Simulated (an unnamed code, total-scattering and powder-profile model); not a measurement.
# LiZn4As3: G(r) from the structure

Space group P4/mmm (no. 123), a = 4.1050 Å, c = 9.8001 Å.

```csv
site,atom,x,y,z
1a,As,0,0,0
2h,As,1/2,1/2,0.6781
4i,Zn,1/2,0,0.8281
1b,Li,0,0,1/2
```

The structure is made up (other elements in a known structure type) and was relaxed with DFT (PBE) in that symmetry; it need not be stable.

G(r) = 4πr[ρ(r) − ρ₀] is calculated in real space: each pair gives a Gaussian of variance (Ui + Uj)(1 − δ₂/r² + Qbroad²r²) and weight bi bj/⟨b⟩², damped by exp(−(Qdamp r)²/2) and cut at Qmax. Settings: neutron weights, Uiso As 0.0062, Zn 0.0064, Li 0.0081 Å², Qmax 35 Å⁻¹, Qdamp 0.017 Å⁻¹, Qbroad 0.02 Å⁻¹, δ₂ 2.5 Å², r up to 12.0 Å.

Predict G(r) up to 12 Å.

| maximum (Å) | G (Å⁻²) | heaviest pairs near it |
| --- | --- | --- |
| 2.58 | 6.2 | As–Zn 2.525 to 2.655 Å, 5.3 per As on average |
| 4.15 | 3.1 | As–As 4.105 Å, 4 per As on average; Zn–Zn 4.105 Å, 4 per Zn on average |

Weights bi bj/⟨b⟩² an atom pair: As–As 1.68, As–Zn 1.45, As–Li -0.49, Zn–Zn 1.26, Zn–Li -0.42, Li–Li 0.14.

Pairs of Li with the other elements have negative weight and lower G where they fall. Further pairs under 3.3 Å, not among the heaviest above: Zn–Zn 2.903 Å, 4 per Zn.

Maxima of clear prominence from the shortest distance on, r in Å (G in Å⁻²): 2.58 (6.2), 4.15 (3.1), 4.85 (5.4), 5.32 (2.9), 5.81 (-0.5), 6.69 (3.1), 7.25 (3.0), 7.56 (2.5), 8.64 (3.2), 9.25 (4.9), 9.78 (1.7), 10.39 (3.0), 11.19 (4.1), 11.73 (-0.1).

```text
 0.90  -0.55   1.00  -0.61   1.10  -0.67   1.20  -0.73
 1.30  -0.80   1.40  -0.85   1.50  -0.92   1.60  -0.97
 1.70  -1.03   1.80  -1.10   1.90  -1.15   2.00  -1.22
 2.10  -1.27   2.20  -1.34   2.30  -1.20   2.40   0.53
 2.50   4.60   2.60   6.09   2.70   3.71   2.80   1.70
 2.90   1.98   3.00   0.32   3.10  -1.47   3.20  -1.97
 3.30  -2.11   3.40  -2.12   3.50  -1.96   3.60  -2.13
 3.70  -2.67   3.80  -3.03   3.90  -2.27   4.00   0.31
 4.10   2.83   4.20   2.85   4.30   2.01   4.40   1.00
 4.50  -0.44   4.60  -1.36   4.70   0.57   4.80   4.54
 4.90   4.65   5.00   0.65   5.10  -1.27   5.20   0.56
 5.30   2.81   5.40   1.64   5.50  -1.80   5.60  -3.44
 5.70  -2.13   5.80  -0.56   5.90  -1.42   6.00  -2.96
 6.10  -3.35   6.20  -2.38   6.30  -0.30   6.40   1.27
 6.50   1.52   6.60   2.17   6.70   3.10   6.80   1.06
 6.90  -2.23   7.00  -2.70   7.10  -0.40   7.20   2.47
 7.30   2.58   7.40   1.10   7.50   1.90   7.60   2.19
 7.70  -0.18   7.80  -1.83   7.90  -2.85   8.00  -4.35
 8.10  -4.34   8.20  -2.94   8.30  -2.39   8.40  -2.03
 8.50   0.28   8.60   2.96   8.70   2.69   8.80   1.64
 8.90   0.71   9.00  -0.62   9.10   1.01   9.20   4.33
 9.30   4.31   9.40   0.95   9.50  -1.90   9.60  -2.17
 9.70   0.29   9.80   1.54   9.90  -1.53  10.00  -4.42
10.10  -4.00  10.20  -1.52  10.30   1.59  10.40   2.92
10.50   0.74  10.60  -2.19  10.70  -4.08  10.80  -3.49
10.90  -0.16  11.00   2.58  11.10   3.79  11.20   4.10
11.30   4.08  11.40   3.13  11.50   0.12  11.60  -1.14
11.70  -0.22  11.80  -0.58
```
(pairs of r in Å and G in Å⁻²)

Cost of the run (unnamed code, cell relaxation, PBE, LiZn4As3, 8 atoms, k-mesh 7×7×3, cutoff 420 eV): 21 s of wall time on 4 threads of AMD EPYC 7R13 (Zen 3), shared host.

[Logs are printed without paths, hosts, clocks, repeated set-up lines and the standing remarks that a program may print on its own settings, such as how far it seeks lower states.]

[A formula made up here can match a known compound.]
